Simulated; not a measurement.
Entries from a set of simulations; values are calculated unless marked as measured.

```
! title: NbSi2N4 bilayer (AA') in a perpendicular field
! method: plane-wave DFT, PBE-D3(BJ), built-in PAW (and 2 further levels or steps)
! program: unnamed code
! settings of one run: cutoff 420 eV, 18×18×1 k-mesh, Fermi-Dirac occupations, smearing width 0.02585 eV, collinear spin, 2 layers, stack NbSi2N4 bilayer (AA'), PAW set soft 2, starting moments on N and Nb, summing to 1.73472e-17 μB
! cost: 11 runs, 15 min in all on 8 threads of Arm Neoverse V1, shared host (the runs of this entry)
! notes: The run is spin-polarised, with a total moment of 0.00 μB a cell (absolute 1.79). The program’s warnings: xc potential rough in thin density. There is no gap over 0.03 eV, with or without the field. Spin-orbit coupling is left out. The outer anions sit over the metal atoms, one of several polytypes of such layers and not the lowest for every compound.
! gap without field: none
! work function, upper face: 5.40 eV
! equivalent conductor thickness, atoms held: 17.8 Å
! equivalent conductor thickness, atoms relaxed: 18.4 Å
CELL_PARAMETERS angstrom
2.95116 0.00000 0.00000
-1.47558 2.55578 0.00000
0.00000 0.00000 34.76726
ATOMIC_POSITIONS crystal
N 0.00000 0.00000 0.25886
Si 0.33333 0.66667 0.27335
N 0.33333 0.66667 0.32360
Nb 0.00000 0.00000 0.35974
N 0.33333 0.66667 0.39586
Si 0.33333 0.66667 0.44607
N 0.00000 0.00000 0.46030
N 0.33333 0.66667 0.53970
Si 0.00000 0.00000 0.55393
N 0.00000 0.00000 0.60414
Nb 0.33333 0.66667 0.64026
N 0.00000 0.00000 0.67640
Si 0.00000 0.00000 0.72665
N 0.33333 0.66667 0.74114
```

[Logs are printed without paths, hosts, clocks, repeated set-up lines and the standing remarks that a program may print on its own settings, such as how far it seeks lower states.]

[Hosts, paths, dates, database ids (printed as entryN), source tags and the programs' standing remarks are cut or masked in the printed files.]

[Maps of the electrostatic potential energy from the program leave out the sawtooth potential of an applied field or a dipole correction, so their vacuum need not be flat; planar profiles and work functions include it.]
